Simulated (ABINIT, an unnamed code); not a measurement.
## ZnCdTeSe (zincblende [001] superlattice) (Pmm2): changed settings of a GW run in ABINIT

Aim: change inputs of a GW run on ZnCdTeSe (zincblende [001] superlattice) (Pmm2) and see what moves.

Calculated with ABINIT 10.8.3; LDA and many-body steps on it, plane waves.

Report form: the programs' logs are mostly left out.

The structure was built from a prototype and need not be the compound's stable phase.

## Step 1: The starting structure

It takes space group Pmm2 (No. 25, orthorhombic). Conventional cell: a = 4.207 Å, b = 4.255 Å, c = 6.018 Å, α = 90.00°, β = 90.00°, γ = 90.00°. Cd has 2 Se at 2.61 Å and 2 Te at 2.74 Å nearest. Se has 2 Zn at 2.46 Å and 2 Cd at 2.61 Å nearest. Nearest to Zn lie 2 Se at 2.46 Å and 2 Te at 2.58 Å. Nearest to Te lie 2 Zn at 2.58 Å and 2 Cd at 2.74 Å. It derives from CdSe. Farther neighbours and most contacts between anions are not listed.

The structure was relaxed with LDA. The structure type comes from a generator and need not be one that this composition takes. The runs that relaxed it are not among those shown. Spin-orbit coupling is left out unless a step names it.

## Step 2: Screening, 4×4×2 mesh, 135 bands, screening to 176.9 eV

This step: ABINIT 10.8.3; RPA screening on LDA, plane waves, norm-conserving pseudopotentials.

The RPA dielectric matrix is built and inverted for each q.

run.abi reads:

```
acell 3*1.0 Angstrom
rprim 
  4.255382961394 0.000000000000 0.000000000000
  0.000000000000 4.206841292762 0.000000000000
  0.000000000000 0.000000000000 6.017789076836
ntypat 4
znucl 48 34 30 52
natom 4
typat 1 2 3 4
xred 
  0.000000000000 0.000000000000 0.143895198436
  0.500000000000 0.000000000000 0.394773256950
  0.500000000000 0.500000000000 0.608127872550
  0.000000000000 0.500000000000 0.851553511565
pp_dirpath "pseudos"
pseudos "Cd.upf, Se.upf, Zn.upf, Te.upf"
ecut 48
ngkpt 4 4 2
nshiftk 1
shiftk 0 0 0
kptopt 1
chksymbreak 0
istwfk *1
occopt 1
irdwfk 1
optdriver 3
nband 135
ecuteps 6.5
inclvkb 2
awtr 1
symchi 1
indata_prefix "in"
outdata_prefix "out"
tmpdata_prefix "tmp"
```

Started as:

```console
$ OMP_NUM_THREADS=1 mpirun -n 4 abinit run.abi > log
```

It took 15 min on 4 MPI ranks of Arm Neoverse V1, shared host; peak memory 6.1 GiB.

This step gave:

| Item | Value |
| --- | --- |
| ε∞ with local fields, on this mesh, along the program's q direction | 46.83 |
| the same without local fields | 48.73 |
| plasma frequency | 33.56 eV |
| plane waves in the screening matrix | 585 |

Local fields lower ε∞ by 4 %. On a Γ-centred mesh this coarse the value itself is usually too large, while a short band sum pulls it down.

## Step 3: Base

The self-energy is evaluated for the states that the input lists, and the levels follow from it, in one-shot runs by the linearised quasiparticle equation.

This step: G0W0 on LDA, plane waves, norm-conserving pseudopotentials.

run.abi: that of step 2 with these lines changed.

```diff
@@ -25,8 +25,15 @@
 irdwfk 1
-optdriver 3
+optdriver 4
 nband 135
+gwcalctyp 0
+ecutsigx 48
+symsigma 1
+nkptgw 1
+kptgw 
+  0.0000000000 0.0000000000 0.0000000000
+bdgw 
+  43 46
 ecuteps 6.5
-inclvkb 2
-awtr 1
-symchi 1
+irdscr 1
+ppmodel 1
 indata_prefix "in"
```

The job ended after 48 s (4 MPI ranks; peak memory 4.5 GiB; 3.2 min of CPU time).

This step gave:

```
G0W0 gap on the points computed              : 1.29 eV
starting gap on the mesh                     : 0.4669 eV
k of the valence top                         : 0, 0, 0
k of the conduction bottom                   : 0, 0, 0
Z at the valence top                         : 0.799
Z at the conduction bottom                   : 0.812
least direct G0W0 gap on the computed points : 1.29 eV
```

The gap on the mesh goes from 0.47 eV to 1.29 eV, a correction of +0.82 eV.

## Step 4: Smaller part of the screening matrix

run.abi: that of step 3 with these lines changed.

```diff
@@ -35,3 +35,3 @@
   43 46
-ecuteps 6.5
+ecuteps 3.2
 irdscr 1
```

Run time: 15 s. Hardware: 4 MPI ranks; peak memory 3.2 GiB; 60 s of CPU time.

Numbers from this step:

| Quantity | Value |
| --- | --- |
| G0W0 gap on the points computed | 1.29 eV |
| starting gap on the mesh | 0.4669 eV |
| k of the valence top | 0, 0, 0 |
| k of the conduction bottom | 0, 0, 0 |
| Z at the valence top | 0.801 |
| Z at the conduction bottom | 0.812 |
| least direct G0W0 gap on the computed points | 1.29 eV |

## Step 5: Side by side

Times are wall times on 4 MPI ranks of Arm Neoverse V1, shared host, good to a factor of about two. A run's time includes the screening step that it read.

| run | mesh | bands | screening cutoff (eV) | DFT gap (eV) | gap on the mesh (eV) | direct (eV) | ε∞ used | time |
| --- | --- | --- | --- | --- | --- | --- | --- | --- |
| base | 4×4×2 | 135 | 176.9 | 0.467 | 1.290 | 1.290 | 46.83 | 16 min |
| smaller part of the screening matrix | 4×4×2 | 135 | 87.1 | 0.467 | 1.290 | 1.290 | 46.83 | 15 min |

## Step 6: Summary of results

| Item | Value |
| --- | --- |
| base | 1.290 eV |
| smaller part of the screening matrix | 1.290 eV |
| known limits | not at the basis limit; mesh may overstate the screening; no spin-orbit coupling; coarse k mesh |

Smaller part of the screening matrix: no change against base (keys changed: ecuteps). Bands and cutoff are finite, so the gap is not at the basis limit. The miss can reach some tenths of an eV and take either sign; the mesh is an error of its own. In the G0W0 runs levels were corrected at 1 k point alone, so a gap called «on the mesh» is the least over those, and an edge elsewhere would be missed. The 4×4×2 mesh is coarse for this cell, which bears on the long-range parts of exchange and screening. For the LDA start: The RPA ε∞ on this mesh reaches over 25; with a narrow direct gap a coarse mesh can overstate it, and the correction is then too small. The many-body steps are scalar-relativistic: spin-orbit coupling is not in them.

[Paths, hosts, dates, memory and timing lines, banners, echoed tables and standing remarks are left out of the program output.]

[Logs are printed without paths, hosts, clocks, repeated set-up lines and the standing remarks that a program may print on its own settings, such as how far it seeks lower states.]

[Runs of the session that timed out or met a known fault of the program may be left out.]

[Hosts, paths, dates, database ids (printed as entryN), source tags and the programs' standing remarks are cut or masked in the printed files.]

[G0W0 gaps are taken among the corrected bands and points alone; a level outside them can change the order at an edge.]

[Where the unnamed code stands beside ABINIT at settings called matched, ABINIT's density can come from a denser mesh and the files from another edition; pairs whose starting gaps differed by over 0.03 eV were left out, so agreement reads better than it is.]
